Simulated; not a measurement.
A series of runs on MoSeO (2H monolayer (Janus)).

The cell holds 3 atoms: 1 Mo, 1 O and 1 Se. Cell: a = 3.009 Å, b = 3.009 Å, c = 28.900 Å, α = 90.0°, β = 90.0°, γ = 120.0°. Vacuum lies along c.

```xyz
3
Lattice="3.0092 0.0000 0.0000 -1.5046 2.6061 0.0000 0.0000 0.0000 28.9000" Properties=species:S:1:pos:R:3
Mo    0.0000    1.7374   14.7825
O     1.5046    0.8687   15.8734
Se    1.5046    0.8687   13.0266
```

The structure was relaxed with LDA. The runs that relaxed it are not among those shown.

G0W0 on LDA, 6×6×1 mesh, PAW set soft_1 files, bands and screening cutoff raised together. Program: an electronic-structure code.

| run | 1000 / bands | G0W0 gap (eV) |
| --- | --- | --- |
| 825 bands, 135 eV | 1.212 | 1.676 |
| 222 bands, 54 eV | 4.505 | 1.684 |
| 90 bands, 27 eV | 11.11 | 1.890 |

Q: Fit the values against 1000 / bands by a straight line and predict the withheld run, 457 bands, 90 eV (1000 / bands = 2.188). How good is the prediction?

Least squares: the means are x = 5.609 and y = 1.750 eV; Σ(x − x̄)(y − ȳ) = 1.172 and Σ(x − x̄)² = 50.83, so the slope is 0.02306.

G0W0: 1.621 +0.0231 x eV, with an r.m.s. residual of 0.029 eV. It predicts 1.671 eV; the run gave 1.655 eV, a miss of −0.016 eV, 7 % of the range of the series. The prediction is good.

With all rows in place the slope between neighbours lies between -0.02151 and +0.03129, so the series is no line and its intercept is not to be trusted.

Limits: not at the basis limit; coarse mesh for a sheet; no spin-orbit coupling.

Measured cost of this study's runs, whether or not they are used above (G0W0, LDA, MoSeO, 3 atoms, k-mesh 6×6×1, cutoff 420 eV, contour deformation), all on 4 threads of Arm Neoverse V1, shared host:

| empty bands | screening cutoff | wall time |
| --- | --- | --- |
| 439 | 90 eV | 4.1 min |
| 204 | 54 eV | 52 s |
| 72 | 27 eV | 15 s |
| 807 | 135 eV | 18 min |

[Paths, hosts, dates, memory and timing lines, banners, echoed tables and standing remarks are left out of the program output.]

[Logs are printed without paths, hosts, clocks, repeated set-up lines and the standing remarks that a program may print on its own settings, such as how far it seeks lower states.]

[Runs of the session that timed out or met a known fault of the program may be left out.]

[Cells called generated may have been cut or substituted from an entry of the Crystallography Open Database or the Materials Project.]

[Hosts, paths, dates, database ids (printed as entryN), source tags and the programs' standing remarks are cut or masked in the printed files.]
